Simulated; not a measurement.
## SnO2 (model cell, started as CdI2 type): from the cell to its phonons

How does SnO2 (model cell, started as CdI2 type) vibrate, and is this structure a minimum?

Method: DFT PBE, scalar-relativistic, plane waves, PAW.

This is a report of a sequence of runs, with most program output left out.

The structure was built from a prototype and need not be the compound's stable phase.

## (1) Starting point

The structure is trigonal, space group P-3m1 (No. 164). Conventional cell: a = 3.031 Å, b = 3.031 Å, c = 4.909 Å, α = 90.00°, β = 90.00°, γ = 120.00°. Sn has 6 O at 2.14 Å nearest. Nearest to O lie 3 Sn at 2.14 Å. Farther neighbours and most contacts between anions are not listed.

## (2) Coarse relaxation

The start is far from rest, so a relaxation with loose tolerances brings it close first.

Input file input.yaml:

```yaml
crystal:
  lattice:
    - [3.0305, 0.0, 0.0]
    - [-1.51525, 2.62449, 0.0]
    - [0.0, 0.0, 4.90941]
  atoms:
    - { symbol: Sn, position: [0.0, 0.0, 0.0] }
    - { symbol: O, position: [0.333333, 0.666667, 0.25] }
    - { symbol: O, position: [0.666667, 0.333333, 0.75] }
kpoints:
  mp_grid: { grid: [9, 9, 4] }
hamiltonian:
  xc: pbe
scf:
  occupations: { method: gaussian, width: 0.1 }
output:
  forces: true
  stress: true
  eigenvalues: true
relax:
  adjacent_minimum: "off"
  f_tol: 0.05
  max_steps: 80
  cell: { stress_tol: 0.5 }
```

Command:

```console
> dft run input.yaml --threads 4 --pin off --max-ram 7168MiB --backend cpu --events-out ev --progress --plain --runs-dir out
```

It took 4.6 s on 4 threads of Arm Neoverse V2, shared host; peak memory 0.34 GiB; 16 s of CPU time.

Step by step:

```csv
step,energy less that of the first step (eV),largest force component (eV/Å),pressure (GPa),volume (Å³)
1,0.0000,1.9649,6.15,39.05
2,-0.5853,0.5728,0.53,42.19
3,-0.6204,0.0288,0.90,43.98
4,-0.6187,0.0361,-0.54,44.48
5,-0.6197,0.0007,0.00,44.31
6*,-0.6683,0.0030,1.42,44.31
7,-0.6680,0.0064,0.28,45.37
8,-0.6650,0.0093,-0.03,46.11
9*,-0.6758,0.0073,0.08,46.11
```

Relaxation steps marked * repeat the geometry before them on a plane-wave basis chosen anew for their cell, so energy and pressure can jump there.

Forces are held to the 12 operations that the run works with; a distortion that breaks them can't arise in this run.

| conventional cell, symmetrised | before | after | change |
| --- | --- | --- | --- |
| a (Å) | 3.031 | 3.231 | +6.6 % |
| b (Å) | 3.031 | 3.231 | +6.6 % |
| c (Å) | 4.909 | 5.100 | +3.9 % |
| volume (Å³/atom) | 13.02 | 15.37 | +18.1 % |

The atoms that moved most (Å, as changes of fractional coordinates times the final cell):

| atom | dx | dy | dz | length |
| --- | --- | --- | --- | --- |
| O2 | 0.000 | 0.000 | -0.266 | 0.266 |
| O3 | 0.000 | 0.000 | 0.266 | 0.266 |

Final coordinates:

```cif
data_structure
_symmetry_space_group_name_H-M 'P 1'
_symmetry_Int_Tables_number 1
_cell_length_a 3.2311
_cell_length_b 3.2311
_cell_length_c 5.0997
_cell_angle_alpha 90.000
_cell_angle_beta 90.000
_cell_angle_gamma 120.000
_cell_volume 46.11
loop_
_atom_site_label
_atom_site_type_symbol
_atom_site_fract_x
_atom_site_fract_y
_atom_site_fract_z
_atom_site_occupancy
Sn1 Sn 0.00000 0.00000 0.00000 1
O2 O 0.33333 0.66667 0.19778 1
O3 O 0.66667 0.33333 0.80222 1
```

A gap read on the k-mesh alone can miss the band edges.

Numbers from this step:

* pressure: 0.08316 GPa
* gap on the k-mesh: 2.147 eV
* volume per atom: 15.37 Å³
* direct gap on mesh: 2.353 eV

In this step the volume went from 13.02 to 15.37 Å³/atom.

## (3) Relaxation

The cell and atoms are relaxed, since residual forces and stress would shift the frequencies.

Input file input.yaml:

```yaml
crystal:
  lattice:
    - [3.2311151457, 0.0, 0.0]
    - [-1.6155575729, 2.7982277987, 0.0]
    - [0.0, 0.0, 5.0997193032]
  atoms:
    - { symbol: Sn, position: [0.0, 0.0, 0.0] }
    - { symbol: O, position: [0.3333333333, 0.6666666667, 0.1977772437] }
    - { symbol: O, position: [0.6666666667, 0.3333333333, 0.8022227563] }
kpoints:
  mp_grid: { grid: [9, 9, 6] }
hamiltonian:
  xc: pbe
scf:
  occupations: { method: gaussian, width: 0.02 }
output:
  forces: true
  stress: true
  eigenvalues: true
  write_density: true
  write_potential: true
  elf: true
  volumetric_format: npy
relax:
  adjacent_minimum: "off"
  f_tol: 0.005
  max_steps: 80
  cell: { stress_tol: 0.05 }
```

Run time: 14 s. Hardware: 4 threads; peak memory 0.38 GiB.

Relaxation path:

| step | energy less that of the first step (eV) | largest force component (eV/Å) | pressure (GPa) | volume (Å³) |
| --- | --- | --- | --- | --- |
| 1 | 0.0000 | 0.0074 | 0.09 | 46.11 |
| 2 | 0.0006 | 0.0060 | 0.09 | 46.46 |
| 3 | 0.0027 | 0.0106 | -0.04 | 47.03 |
| 4 | 0.0023 | 0.0010 | 0.01 | 46.92 |
| 5* | -0.0019 | 0.0018 | 0.14 | 46.92 |
| 6 | 0.0000 | 0.0146 | -0.10 | 47.51 |
| 7 | 0.0004 | 0.0199 | 0.16 | 47.59 |
| 8 | 0.0004 | 0.0001 | 0.00 | 47.61 |
| 9* | -0.0031 | 0.0007 | 0.10 | 47.61 |
| 10 | -0.0016 | 0.0006 | 0.04 | 48.05 |
| 11 | -0.0006 | 0.0007 | 0.00 | 48.28 |
| 12* | -0.0038 | 0.0002 | 0.05 | 48.28 |
| 13 | -0.0027 | 0.0006 | 0.02 | 48.57 |
| 14 | -0.0019 | 0.0035 | -0.01 | 48.77 |
| 15* | -0.0041 | 0.0038 | 0.00 | 48.77 |
| 16 | -0.0027 | 0.0025 | 0.00 | 49.11 |
| 17* | -0.0043 | 0.0023 | 0.01 | 49.11 |
| 18 | -0.0033 | 0.0015 | 0.02 | 49.35 |
| 19* | -0.0044 | 0.0019 | 0.02 | 49.35 |

Relaxation steps marked * repeat the geometry before them on a plane-wave basis chosen anew for their cell, so energy and pressure can jump there.

Forces are held to the 12 operations that the run works with; a distortion that breaks them can't arise in this run.

```csv
"conventional cell, symmetrised",before,after,change
a (Å),3.231,3.228,-0.1 %
b (Å),3.231,3.228,-0.1 %
c (Å),5.100,5.470,+7.3 %
volume (Å³/atom),15.37,16.45,+7.0 %
```

The atoms that moved most (Å, as changes of fractional coordinates times the final cell):

```
atom     dx     dy      dz  length
  O2  0.000  0.000  -0.070   0.070
  O3  0.000  0.000   0.070   0.070
```

Final coordinates:

```xyz
3
Lattice="3.2278 0.0000 0.0000 -1.6139 2.7953 0.0000 0.0000 0.0000 5.4696" Properties=species:S:1:pos:R:3 pbc="T T T"
Sn    0.0000    0.0000    0.0000
O     0.0000    1.8636    1.0118
O     1.6139    0.9318    4.4578
```

This step gave:

- pressure: 0.02354 GPa
- gap on the k-mesh: 2.290 eV
- volume per atom: 16.45 Å³
- direct gap on mesh: 2.615 eV

Valence density in the ac plane at fractional y = 0.000, with atoms of Sn within 0.2 Å of it. It is the smooth field of the valence electrons, not physical close to the nuclei.

Ten steps, logarithmic in the rise over the least value, from '0' (0 e/Å³) to '9' (17 e/Å³):
```
99864321111234689
88753222222223578
66543222222223456
44332222222222334
22221222222211222
11111112222111111
00001111221111000
00000011111100000
00000000110000000
00000000000000000
00000000000000000
00000000000000000
00000000000000000
00000000000000000
00000000000000000
00000000000000000
00000000000000000
00000000000000000
00000000110000000
00000011111100000
00001111221111000
11111112222111111
22221122222221222
44332222222222334
66543222222223456
88753222222223578
99864321111234689
99864321111234689
```
Columns run along a (3.2 Å), rows up along c (5.5 Å). Atoms in or near the plane, at fractional coordinates: Sn at (0.00, 0.00).

ELF in the ac plane at fractional y = 0.000, with atoms of Sn within 0.2 Å of it. It is the smooth field of the valence electrons, not physical close to the nuclei.

Ten even steps from '0' (0.00) to '9' (0.59):
```
00013322222233100
00123333443333210
12333345665433332
44433467887643344
33323579999753233
22223579999753222
11123578999753211
11112468888642111
00011356776531100
00001234554321000
00000112222110000
00000000000000000
00000000000000000
00000000000000000
00000000000000000
00000000000000000
00000112222110000
00001234554321000
00011356776531100
11112468888642111
11123579998753211
22223579999753222
33323579999753233
44433467887643344
12333345665433332
00123333443333210
00013322222233100
00013322112233100
```
Columns run along a (3.2 Å), rows up along c (5.5 Å). Atoms in or near the plane, at fractional coordinates: Sn at (0.00, 0.00).

Electrostatic potential energy in the ac plane at fractional y = 0.000, with atoms of Sn within 0.2 Å of it. With pseudopotentials it is smooth inside the atoms' cores, unlike the true potential.

Ten even steps from '0' (-14 eV) to '9' (26 eV):
```
99930034544300399
99510134554310159
43100244554420013
00002445555442000
01134455555444311
33444555555555443
44455555555555544
55555666666665555
55566666666666655
66666666666666666
66666666666666666
66666666666666666
66666666666666666
66666666666666666
66666666666666666
66666666666666666
66666666666666666
66666666666666666
55566666666666655
55555666666665555
44455555555555544
33445555555554443
01134445555544311
00002445555442000
43100244554420013
99510134554310159
99930034454300399
99940034444300499
```
Columns run along a (3.2 Å; values clipped at the 3rd and 97th percentile), rows up along c (5.5 Å). Atoms in or near the plane, at fractional coordinates: Sn at (0.00, 0.00).

In this step the volume went from 15.37 to 16.45 Å³/atom.

## (4) Tight relaxation

Phonons need a cell at rest on their own settings, so the relaxation is repeated with tight tolerances on forces and stress, using the mesh and the filling of the phonon run that follows.

Input file input.yaml:

```yaml
crystal:
  lattice:
    - [3.2277636907, 0.0, 0.0]
    - [-1.6138818454, 2.7953253535, 0.0]
    - [0.0, 0.0, 5.4696349356]
  atoms:
    - { symbol: Sn, position: [0.0, 0.0, 0.0] }
    - { symbol: O, position: [0.3333333333, 0.6666666667, 0.1849831943] }
    - { symbol: O, position: [0.6666666667, 0.3333333333, 0.8150168057] }
kpoints:
  mp_grid: { grid: [9, 9, 6] }
hamiltonian:
  xc: pbe
scf:
  occupations: { method: fixed }
output:
  forces: true
  stress: true
  eigenvalues: true
relax:
  adjacent_minimum: "off"
  f_tol: 0.001
  max_steps: 60
  cell: { stress_tol: 0.01 }
```

It took 11 s on 4 threads; peak memory 0.37 GiB; 38 s of CPU time.

Relaxation path:

| step | energy less that of the first step (eV) | largest force component (eV/Å) | pressure (GPa) | volume (Å³) |
| --- | --- | --- | --- | --- |
| 1 | 0.0000 | 0.0019 | 0.02 | 49.35 |
| 2 | 0.0002 | 0.0022 | 0.00 | 49.40 |
| 3 | 0.0003 | 0.0010 | 0.00 | 49.42 |
| 4 | 0.0004 | 0.0025 | -0.01 | 49.44 |
| 5 | 0.0004 | 0.0002 | 0.00 | 49.45 |
| 6* | 0.0000 | 0.0003 | 0.01 | 49.45 |
| 7 | 0.0004 | 0.0001 | 0.01 | 49.56 |
| 8 | 0.0005 | 0.0000 | 0.00 | 49.59 |
| 9* | -0.0001 | 0.0000 | 0.01 | 49.59 |
| 10 | 0.0003 | 0.0001 | 0.00 | 49.70 |
| 11* | -0.0001 | 0.0000 | 0.01 | 49.70 |
| 12 | 0.0003 | 0.0001 | 0.00 | 49.79 |
| 13* | 0.0000 | 0.0001 | 0.00 | 49.79 |
| 14 | 0.0002 | 0.0000 | 0.00 | 49.85 |
| 15* | 0.0000 | 0.0000 | 0.00 | 49.85 |

Relaxation steps marked * repeat the geometry before them on a plane-wave basis chosen anew for their cell, so energy and pressure can jump there.

Forces are held to the 12 operations that the run works with; a distortion that breaks them can't arise in this run.

```csv
"conventional cell, symmetrised",before,after,change
a (Å),3.228,3.228,+0.0 %
b (Å),3.228,3.228,+0.0 %
c (Å),5.470,5.524,+1.0 %
volume (Å³/atom),16.45,16.62,+1.0 %
```

The atoms that moved most (Å, as changes of fractional coordinates times the final cell):

| atom | dx | dy | dz | length |
| --- | --- | --- | --- | --- |
| O3 | 0.000 | 0.000 | 0.010 | 0.010 |
| O2 | 0.000 | 0.000 | -0.010 | 0.010 |

Final coordinates:

```
Sn O
1.0
     3.22797    0.00000    0.00000
    -1.61399    2.79551    0.00000
     0.00000    0.00000    5.52397
Sn O
1 2
Direct
  0.00000 0.00000 0.00000
  0.33333 0.66667 0.18314
  0.66667 0.33333 0.81686
```

Numbers from this step:

```
pressure           : 0.002245 GPa
gap on the k-mesh  : 2.303 eV
volume per atom    : 16.62 Å³
direct gap on mesh : 2.645 eV
```

The largest force component left is 0.043 meV/Å and the pressure is 0.002 GPa, within the tolerances set. The cell now holds 16.62 Å³/atom.

## (5) Zone-centre response

The zone centre comes first: it holds the modes that light can see, as far as symmetry allows. The response to a homogeneous field gives the Born charges and the dielectric tensor, and its change with displacement the Raman tensors.

Input file input.yaml:

```yaml
crystal:
  lattice:
    - [3.2279749001, 0.0, 0.0]
    - [-1.6139874501, 2.7955082663, 0.0]
    - [0.0, 0.0, 5.5239656407]
  atoms:
    - { symbol: Sn, position: [0.0, 0.0, 0.0] }
    - { symbol: O, position: [0.3333333333, 0.6666666667, 0.1831356204] }
    - { symbol: O, position: [0.6666666667, 0.3333333333, 0.8168643796] }
kpoints:
  mp_grid: { grid: [9, 9, 6] }
hamiltonian:
  xc: pbe
scf:
  occupations: { method: fixed }
output:
  eigenvalues: true
phonons:
  method: dfpt
  dielectric: true
  rigid_motions: translations
  raman: true
```

The job ended after 7.7 min (4 threads; peak memory 3 GiB; 30 min of CPU time).

This step gave:

```
sum-rule residual before enforcement                    : 2.17e-4 eV/Å²
miss of the charge sum rule                             : 0.001198 e
estimated error of the dielectric tensor                : 0.01005
estimated error of the Born charges                     : 0.01544 e
point group                                             : -3m
highest optical mode at the zone centre (no LO-TO term) : 478.0 cm⁻¹
lowest optical zone-centre mode                         : 379.5 cm⁻¹
mean high-frequency dielectric constant                 : 3.425
largest Born charge (third of the trace)                : 3.556 e
mean static dielectric constant                         : 7.299
top of the zone-centre spectrum with the field          : 586.3 cm⁻¹
```

Without the LO-TO term. Patterns of degenerate modes are one choice out of their space. The modes at Γ (shares of kinetic energy by element, %):

```csv
mode,frequency (cm⁻¹),symmetry,Sn %,O %
1,0.0,acoustic,79,21
2,0.0,acoustic,79,21
3,0.0,acoustic,79,21
4,379.5,Eu,21,79
5,379.5,Eu,21,79
6,429.9,Eg,0,100
7,429.9,Eg,0,100
8,474.6,A1g,0,100
9,478.0,A2u,21,79
```

Displacements in mode 5 (379.5 cm⁻¹), the largest set to 1:
```
Sn1  0.00 -0.27  0.00
O2   0.00  1.00  0.00
O3   0.00  1.00  0.00
```

Displacements in mode 8 (474.6 cm⁻¹), the largest set to 1:
```
Sn1  0.00  0.00  0.00
O2   0.00  0.00 -1.00
O3   0.00  0.00  1.00
```

Optical modes at the zone centre, without and with the macroscopic field of the longitudinal modes; each column is sorted by frequency, so a row need not hold one and the same mode. Modes with and without the field, by row:

| rank among optical modes | no field (cm⁻¹) | q along (1, 0, 0) (cm⁻¹) | q along (0, 0, 1) (cm⁻¹) |
| --- | --- | --- | --- |
| 1 | 379.5 | 379.5 | 379.5 |
| 2 | 379.5 | 429.9 | 379.5 |
| 3 | 429.9 | 429.9 | 429.9 |
| 4 | 429.9 | 474.6 | 429.9 |
| 5 | 474.6 | 478 | 474.6 |
| 6 | 478 | 586.3 | 523.3 |

Born charge (rows field, columns displacement) (e), principal values of the symmetric part by kind of site:

```
atom  atoms with these values    low  middle   high   mean
 Sn1                        1   1.60    4.53   4.53   3.56
  O2                        2  -2.27   -2.27  -0.80  -1.78
```

In full for O2:

```
-2.27  0.00  0.00
 0.00 -2.27  0.00
 0.00  0.00 -0.80
```

High-frequency dielectric tensor:

```
4.03 0.00 0.00
0.00 4.03 0.00
0.00 0.00 2.21
```

Static dielectric tensor (ions relaxed, fixed cell):

```
9.62 0.00 0.00
0.00 9.62 0.00
0.00 0.00 2.65
```

Transverse modes. Lines of the infrared spectrum (strongest = 100):

```csv
position (cm⁻¹),label,relative intensity
380,Eu,100
430,Eg,0.0
474,A1g,0.0
478,A2u,6.2
```

Activity x (w_L - w)^4 (n + 1)/w, 532 nm, 300 K; modes without the macroscopic field alone. Lines of the Raman spectrum (strongest = 100):

```csv
position (cm⁻¹),label,relative intensity
380,Eu,0.0
430,Eg,5.0
474,A1g,100
478,A2u,0.0
```

Before it was imposed, the acoustic sum rule was missed by 2.2e-4 eV/Å² and the charge sum rule by 0.0012 e. Small misses are needed for a sound result but don't prove that mesh and cutoff are converged. The lowest optical mode is real, 379 cm⁻¹.

(Continued in part 2 of 2.)

[Logs are printed without paths, hosts, clocks, repeated set-up lines and the standing remarks that a program may print on its own settings, such as how far it seeks lower states.]

[Hosts, paths, dates, database ids (printed as entryN), source tags and the programs' standing remarks are cut or masked in the printed files.]
